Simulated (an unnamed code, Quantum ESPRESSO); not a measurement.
## AlTl3 (Pm-3m): what goes wrong in a phonon run

What do faulty inputs do to a phonon run on AlTl3 (Pm-3m)?

Calculated with Quantum ESPRESSO 7.5; DFT PBEsol, scalar-relativistic, plane waves, PseudoDojo norm-conserving pseudopotentials.

The structure was built from a prototype and need not be the compound's stable phase.

**1. The structure**

It takes space group Pm-3m (No. 221, cubic). Conventional cell: a = 4.706 Å, b = 4.706 Å, c = 4.706 Å, α = 90.00°, β = 90.00°, γ = 90.00°. Al has 12 Tl at 3.33 Å nearest. Nearest to Tl lie 4 Al at 3.33 Å and 8 Tl at 3.33 Å. Farther neighbours are not listed.

**2. Ground state**

Perturbation theory inherits every error of the wavefunctions, so the threshold is set near the limit of the arithmetic. Occupations are smeared.

File scf.in:

```
 &control
    calculation='scf',
    prefix='x',
    outdir='./tmp',
    pseudo_dir='./pseudo',
    tprnfor=.true.,
    tstress=.true.,
 /
 &system
    ibrav=0,
    nat=4,
    ntyp=2,
    ecutwfc=62.0,
    occupations='smearing',
    smearing='mv',
    degauss=0.02,
 /
 &electrons
    conv_thr=1.0d-12,
    mixing_beta=0.7,
    electron_maxstep=100,
 /
ATOMIC_SPECIES
 Al     26.9815  Al.upf
 Tl    204.3800  Tl.upf
CELL_PARAMETERS angstrom
     4.706311794    0.000000000    0.000000000
     0.000000000    4.706311794    0.000000000
     0.000000000    0.000000000    4.706311794
ATOMIC_POSITIONS crystal
 Al     0.000000000   0.000000000   0.000000000
 Tl     0.000000000   0.500000000   0.500000000
 Tl     0.500000000   0.000000000   0.500000000
 Tl     0.500000000   0.500000000   0.000000000
K_POINTS automatic
 8 8 8 0 0 0
```

On the command line:

```bash
$ OMP_NUM_THREADS=1 mpirun -n 4 pw.x -nk 4 -in scf.in > scf.out
```

The program printed:

```text
[banners, grids, parts of the stress and lines that vanish by symmetry left out]
Program PWSCF v.7.5
     Message from routine setup:
     using ibrav=0 with symmetry is DISCOURAGED, use correct ibrav instead
[...]
kinetic-energy cutoff     =      62.0000  Ry
     charge density cutoff     =     248.0000  Ry
     scf convergence threshold =      1.0E-12
[...]
Exchange-correlation= PBESOL
                           (   1   4  10   8   0   0   0)
[...]
48 Sym. Ops., with inversion, found
[...]
number of k points=    35  Marzari-Vanderbilt smearing, width (Ry)=  0.0200
[...]
End of self-consistent calculation
[...]
the Fermi energy is     9.9375 ev
!    total energy              =    -368.72371525 Ry
[...]
convergence has been achieved in  10 iterations
[...]
atom    1 type  1   force =     0.00000000    0.00000000    0.00000000
     atom    2 type  2   force =     0.00000000    0.00000000    0.00000000
     atom    3 type  2   force =     0.00000000    0.00000000    0.00000000
     atom    4 type  2   force =     0.00000000    0.00000000    0.00000000
     Total force =     0.000000     Total SCF correction =     0.000000
[...]
total   stress  (Ry/bohr**3)                   (kbar)     P=       -0.09
[...]
XML data file, charge density, pseudopotentials, collected wavefunctions

   JOB DONE.
```

Elapsed: 22 s, on 4 MPI ranks of Arm Neoverse V2, shared host.

Read from the output:

```
volume per atom   : 26.06 Å³
pressure          : -0.009 GPa
gap on the k-mesh : 0 eV
```

The cell stands at -0.009 GPa, close enough for phonons.

**3. Linear response at Γ**

At q = 0 one unit cell holds all displacements; symmetry groups them into irreducible representations that are solved one by one. With smeared occupations no response to a homogeneous field can be asked.

File ph.in:

```
phonons
 &inputph
    prefix='x',
    outdir='./tmp',
    fildyn='g.dyn',
    tr2_ph=1.0d-18,
    alpha_mix(1)=0.4,
    nmix_ph=8,
 /
0.000000000000 0.000000000000 0.000000000000
```

On the command line:

```bash
$ OMP_NUM_THREADS=1 mpirun -n 4 ph.x -nk 4 -in ph.in > ph.out
```

The program printed:

```text
[banners, grids, parts of the stress and lines that vanish by symmetry left out]
[banner, memory and clock lines left out]
Program PHONON v.7.5

     ./tmp/x.save/

     IMPORTANT: XC functional enforced from input :
     Exchange-correlation= PBESOL
                           (   1   4  10   8   0   0   0)
     Any further DFT definition will be discarded
     Please, verify this is what you really want

     G-vector sticks info

     Reading collected, re-writing distributed wavefunctions in ./tmp/

     Number and degeneracy of irreps per q-point
       N         xq(1)         xq(2)         xq(3)   N irreps
       1   0.000000000   0.000000000   0.000000000       4
        3   3   3   3

     Calculation of q =    0.0000000   0.0000000   0.0000000

     phonons

     bravais-lattice index     =            0
     lattice parameter (alat)  =       8.8936  a.u.
     unit-cell volume          =     703.4588 (a.u.)^3
     number of atoms/cell      =            4
     number of atomic types    =            2
     kinetic-energy cut-off    =      62.0000  Ry
     charge density cut-off    =     248.0000  Ry
     convergence threshold     =      1.0E-18
     beta                      =       0.4000
     number of iterations used =            8
     Exchange-correlation= PBESOL
                           (   1   4  10   8   0   0   0)

     celldm(1)=    8.89364  celldm(2)=    0.00000  celldm(3)=    0.00000
     celldm(4)=    0.00000  celldm(5)=    0.00000  celldm(6)=    0.00000

     crystal axes: (cart. coord. in units of alat)
               a(1) = (  1.0000  0.0000  0.0000 )
               a(2) = (  0.0000  1.0000  0.0000 )
               a(3) = (  0.0000  0.0000  1.0000 )

     reciprocal axes: (cart. coord. in units 2 pi/alat)
               b(1) = (  1.0000  0.0000  0.0000 )
               b(2) = (  0.0000  1.0000  0.0000 )
               b(3) = (  0.0000  0.0000  1.0000 )

     Atoms inside the unit cell:

     Cartesian axes

     site n.  atom      mass           positions (alat units)
        1  Al     26.9815   tau(    1) = (    0.00000    0.00000    0.00000  )
        2  Tl    204.3800   tau(    2) = (    0.00000    0.50000    0.50000  )
        3  Tl    204.3800   tau(    3) = (    0.50000    0.00000    0.50000  )
        4  Tl    204.3800   tau(    4) = (    0.50000    0.50000    0.00000  )

     Computing dynamical matrix for
                    q = (   0.0000000   0.0000000   0.0000000 )

     49 Sym.Ops. (with q -> -q+G )

     G cutoff =  496.8795  (  46297 G-vectors)     FFT grid: ( 45, 45, 45)

     number of k points=    35  Marzari-Vanderbilt smearing, width (Ry)=  0.0200
                       cart. coord. in units 2pi/alat
        k(    1) = (   0.0000000   0.0000000   0.0000000), wk =   0.0039062
        k(    2) = (   0.0000000   0.0000000   0.1250000), wk =   0.0234375
        k(    3) = (   0.0000000   0.0000000   0.2500000), wk =   0.0234375
        [... further k-points left out ...]

     PseudoPot. # 1 for Al read from file:
     ./pseudo/Al.upf
     Pseudo is Norm-conserving + core correction, Zval =  3.0
     Using radial grid of 1876 points,  6 beta functions with:
                l(1) =   0
                l(2) =   0
                l(3) =   1
                l(4) =   1
                l(5) =   2
                l(6) =   2

     PseudoPot. # 2 for Tl read from file:
     ./pseudo/Tl.upf
     Pseudo is Norm-conserving + core correction, Zval = 13.0
     Using radial grid of 2008 points,  6 beta functions with:
                l(1) =   0
                l(2) =   0
                l(3) =   1
                l(4) =   1
                l(5) =   2
                l(6) =   2

     Mode symmetry, O_h (m-3m)  point group:

     Atomic displacements:
     There are    4 irreducible representations

     Representation     1      3 modes -  To be done

     Representation     2      3 modes -  To be done

     Representation     3      3 modes -  To be done

     Representation     4      3 modes -  To be done

     Alpha used in Ewald sum =   2.3000

     Representation #   1 modes #   1   2   3

     Self-consistent Calculation
      iter #   1   av.it.:   9.3
      thresh= 1.000E-02 alpha_mix =  0.400 |ddv_scf|^2 =  3.566E-06
      iter #   2   av.it.:  15.8
      thresh= 1.888E-04 alpha_mix =  0.400 |ddv_scf|^2 =  3.967E-07
      iter #   3   av.it.:  15.5
      thresh= 6.299E-05 alpha_mix =  0.400 |ddv_scf|^2 =  1.229E-09
      iter #   4   av.it.:  15.3
      thresh= 3.505E-06 alpha_mix =  0.400 |ddv_scf|^2 =  2.128E-10
      iter #   5   av.it.:  15.6
      thresh= 1.459E-06 alpha_mix =  0.400 |ddv_scf|^2 =  9.292E-12
      iter #   6   av.it.:  15.5
      thresh= 3.048E-07 alpha_mix =  0.400 |ddv_scf|^2 =  6.990E-13
      iter #   7   av.it.:  15.5
      thresh= 8.361E-08 alpha_mix =  0.400 |ddv_scf|^2 =  9.517E-15
      iter #   8   av.it.:  15.0
      thresh= 9.756E-09 alpha_mix =  0.400 |ddv_scf|^2 =  2.136E-15
      iter #   9   av.it.:  15.9
      thresh= 4.622E-09 alpha_mix =  0.400 |ddv_scf|^2 =  2.159E-17
      iter #  10   av.it.:  16.2
      thresh= 4.646E-10 alpha_mix =  0.400 |ddv_scf|^2 =  1.071E-19

     End of self-consistent calculation

     Convergence has been achieved

     Representation #   2 modes #   4   5   6

     Self-consistent Calculation
      iter #   1   av.it.:   8.8
      thresh= 1.000E-02 alpha_mix =  0.400 |ddv_scf|^2 =  1.320E-06
      iter #   2   av.it.:  15.8
      thresh= 1.149E-04 alpha_mix =  0.400 |ddv_scf|^2 =  1.079E-07
      iter #   3   av.it.:  15.6
      thresh= 3.285E-05 alpha_mix =  0.400 |ddv_scf|^2 =  1.828E-09
      iter #   4   av.it.:  15.4
      thresh= 4.275E-06 alpha_mix =  0.400 |ddv_scf|^2 =  2.725E-10
[...]
End of self-consistent calculation

     Convergence has been achieved

     Representation #   3 modes #   7   8   9

     Self-consistent Calculation
[...]
End of self-consistent calculation

     Convergence has been achieved

     Representation #   4 modes #  10  11  12

     Self-consistent Calculation
[...]
iter #   2   av.it.:  16.1
      thresh= 8.939E-05 alpha_mix =  0.400 |ddv_scf|^2 =  2.522E-09
      iter #   3   av.it.:  14.7
      thresh= 5.022E-06 alpha_mix =  0.400 |ddv_scf|^2 =  7.812E-10
      iter #   4   av.it.:  16.0
      thresh= 2.795E-06 alpha_mix =  0.400 |ddv_scf|^2 =  1.352E-11
      iter #   5   av.it.:  15.9
      thresh= 3.677E-07 alpha_mix =  0.400 |ddv_scf|^2 =  6.269E-14
      iter #   6   av.it.:  15.0
      thresh= 2.504E-08 alpha_mix =  0.400 |ddv_scf|^2 =  1.625E-14
      iter #   7   av.it.:  15.9
      thresh= 1.275E-08 alpha_mix =  0.400 |ddv_scf|^2 =  8.926E-17
      iter #   8   av.it.:  16.5
      thresh= 9.448E-10 alpha_mix =  0.400 |ddv_scf|^2 =  6.895E-19

     End of self-consistent calculation

     Convergence has been achieved

     Number of q in the star =    1
     List of q in the star:
          1   0.000000000   0.000000000   0.000000000

     Diagonalizing the dynamical matrix

     q = (    0.000000000   0.000000000   0.000000000 )

 **************************************************************************
     freq (    1) =      -0.014631 [THz] =      -0.488052 [cm-1]
     freq (    2) =      -0.014631 [THz] =      -0.488052 [cm-1]
     freq (    3) =      -0.014631 [THz] =      -0.488052 [cm-1]
     freq (    4) =       1.359094 [THz] =      45.334506 [cm-1]
     freq (    5) =       1.359094 [THz] =      45.334506 [cm-1]
     freq (    6) =       1.359094 [THz] =      45.334506 [cm-1]
     freq (    7) =       2.165449 [THz] =      72.231595 [cm-1]
     freq (    8) =       2.165449 [THz] =      72.231595 [cm-1]
     freq (    9) =       2.165449 [THz] =      72.231595 [cm-1]
     freq (   10) =       3.611474 [THz] =     120.465795 [cm-1]
     freq (   11) =       3.611474 [THz] =     120.465795 [cm-1]
     freq (   12) =       3.611474 [THz] =     120.465795 [cm-1]
 **************************************************************************

     Mode symmetry, O_h (m-3m)  point group:

     freq (   1-   3) =         -0.5  [cm-1]   --> T_1u G_15  G_4- I
     freq (   4-   6) =         45.3  [cm-1]   --> T_2u G_25  G_5-
     freq (   7-   9) =         72.2  [cm-1]   --> T_1u G_15  G_4- I
     freq (  10-  12) =        120.5  [cm-1]   --> T_1u G_15  G_4- I
```

Run time: 14 min. Hardware: 4 MPI ranks.

This step gave:

```yaml
largest_acoustic_frequency_at_the_zone_centre_before_the_sum_rule: -0.49 cm⁻¹
highest_optical_zone_centre_mode_no_lo_to_term: 120.5 cm⁻¹
lowest_optical_zone_centre_mode: 45.33 cm⁻¹
```

The acoustic modes at Γ come out as far as 0.5 cm⁻¹ from zero, where they should vanish, a small numerical error.

**4. Zone-centre response: a threshold that can't be met**

It starts from a fresh copy of the ground state of step 2.

File ph.in:

```
phonons
 &inputph
    prefix='x',
    outdir='./tmp',
    fildyn='b.dyn',
    tr2_ph=1.0d-30,
    alpha_mix(1)=0.4,
    nmix_ph=8,
    niter_ph=50,
 /
0.000000000000 0.000000000000 0.000000000000
```

The program printed:

```text
[banners, grids, parts of the stress and lines that vanish by symmetry left out]
[banner, memory and clock lines left out]
Program PHONON v.7.5

[...]
Exchange-correlation= PBESOL
                           (   1   4  10   8   0   0   0)
[...]
kinetic-energy cut-off    =      62.0000  Ry
     charge density cut-off    =     248.0000  Ry
     convergence threshold     =      1.0E-30
[...]
Exchange-correlation= PBESOL
                           (   1   4  10   8   0   0   0)
[...]
q = (   0.0000000   0.0000000   0.0000000 )
     49 Sym.Ops. (with q -> -q+G )
     G cutoff =  496.8795  (  46297 G-vectors)     FFT grid: ( 45, 45, 45)
     number of k points=    35  Marzari-Vanderbilt smearing, width (Ry)=  0.0200
[...]
Mode symmetry, O_h (m-3m)  point group:
[...]
Representation #   1 modes #   1   2   3
[...]
thresh= 4.622E-09 alpha_mix =  0.400 |ddv_scf|^2 =  2.159E-17
      iter #  10   av.it.:  16.2
      thresh= 4.646E-10 alpha_mix =  0.400 |ddv_scf|^2 =  1.071E-19
```

Wall time 4 min (4 MPI ranks).

The run was cut off at its time limit.

The fault: a threshold that can't be met.

The threshold lies under the numerical noise of this run and has to be raised.

**5. Self-consistent run for the response: a cutoff typed in eV**

A fault is put into the input on purpose.

scf.in: that of step 2 with these lines changed.

```diff
@@ -12,3 +12,3 @@
     ntyp=2,
-    ecutwfc=62.0,
+    ecutwfc=844,
     occupations='smearing',
@@ -18,5 +18,5 @@
  &electrons
-    conv_thr=1.0d-12,
+    conv_thr=1.0d-10,
     mixing_beta=0.7,
-    electron_maxstep=100,
+    electron_maxstep=60,
  /
```

On the command line:

```bash
$ OMP_NUM_THREADS=1 mpirun -n 4 pw.x -nk 4 -in scf.in > scf.out
```

The program printed:

```text
[banners, grids, parts of the stress and lines that vanish by symmetry left out]
[banner, memory and clock lines left out]
Program PWSCF v.7.5

     Message from routine setup:
     using ibrav=0 with symmetry is DISCOURAGED, use correct ibrav instead

     G-vector sticks info

     bravais-lattice index     =            0
     lattice parameter (alat)  =       8.8936  a.u.
     unit-cell volume          =     703.4588 (a.u.)^3
     number of atoms/cell      =            4
     number of atomic types    =            2
     number of electrons       =        42.00
     number of Kohn-Sham states=           25
     kinetic-energy cutoff     =     844.0000  Ry
     charge density cutoff     =    3376.0000  Ry
     scf convergence threshold =      1.0E-10
     mixing beta               =       0.7000
     number of iterations used =            8  plain     mixing
     Exchange-correlation= PBESOL
                           (   1   4  10   8   0   0   0)

     celldm(1)=   8.893640  celldm(2)=   0.000000  celldm(3)=   0.000000
     celldm(4)=   0.000000  celldm(5)=   0.000000  celldm(6)=   0.000000

     crystal axes: (cart. coord. in units of alat)
               a(1) = (   1.000000   0.000000   0.000000 )
               a(2) = (   0.000000   1.000000   0.000000 )
               a(3) = (   0.000000   0.000000   1.000000 )

     reciprocal axes: (cart. coord. in units 2 pi/alat)
               b(1) = (  1.000000  0.000000  0.000000 )
               b(2) = (  0.000000  1.000000  0.000000 )
               b(3) = (  0.000000  0.000000  1.000000 )

     PseudoPot. # 1 for Al read from file:
     ./pseudo/Al.upf
     Pseudo is Norm-conserving + core correction, Zval =  3.0

     PseudoPot. # 2 for Tl read from file:
     ./pseudo/Tl.upf
     Pseudo is Norm-conserving + core correction, Zval = 13.0

     atomic species   valence    mass     pseudopotential
     Al                3.00    26.98150     Al( 1.00)
     Tl               13.00   204.38000     Tl( 1.00)

     48 Sym. Ops., with inversion, found

   Cartesian axes

     site n.     atom                  positions (alat units)
         1        Al     tau(   1) = (   0.0000000   0.0000000   0.0000000  )
         2        Tl     tau(   2) = (   0.0000000   0.5000000   0.5000000  )
         3        Tl     tau(   3) = (   0.5000000   0.0000000   0.5000000  )
         4        Tl     tau(   4) = (   0.5000000   0.5000000   0.0000000  )

     number of k points=    35  Marzari-Vanderbilt smearing, width (Ry)=  0.0200
                       cart. coord. in units 2pi/alat
        k(    1) = (   0.0000000   0.0000000   0.0000000), wk =   0.0039062
        k(    2) = (   0.0000000   0.0000000   0.1250000), wk =   0.0234375
        k(    3) = (   0.0000000   0.0000000   0.2500000), wk =   0.0234375
        [... further k-points left out ...]

     Dense  grid:  2330501 G-vectors     FFT dimensions: ( 180, 180, 180)

     Initial potential from superposition of free atoms

     starting charge      41.9842, renormalised to      42.0000
     Starting wfcs are   31 randomized atomic wfcs

     per-process dynamical memory:  2412.5 Mb

     Self-consistent Calculation

     iteration #  1     ecut=   844.00 Ry     beta= 0.70
     Davidson diagonalization with overlap
```

Run time: 90 s. Hardware: 4 MPI ranks.

The run was cut off at its time limit.

The fault: a cutoff typed in eV.

pw.x reads Rydberg, so the basis is 13.6 times higher in energy and about 50 times larger than meant.

**6. Results**

```json
{
  "A threshold that can't be met (ph.x)": "cut off at the time limit",
  "A cutoff typed in eV (pw.x)": "cut off at the time limit"
}
```

**Reading.** With a threshold that can't be met and a cutoff typed in eV the run met its time limit without a result.

[Host names and launcher messages were left out of these logs when they were recorded.]

[Logs are printed without paths, hosts, clocks, repeated set-up lines and the standing remarks that a program may print on its own settings, such as how far it seeks lower states.]

[Hosts, paths, dates, database ids (printed as entryN), source tags and the programs' standing remarks are cut or masked in the printed files.]
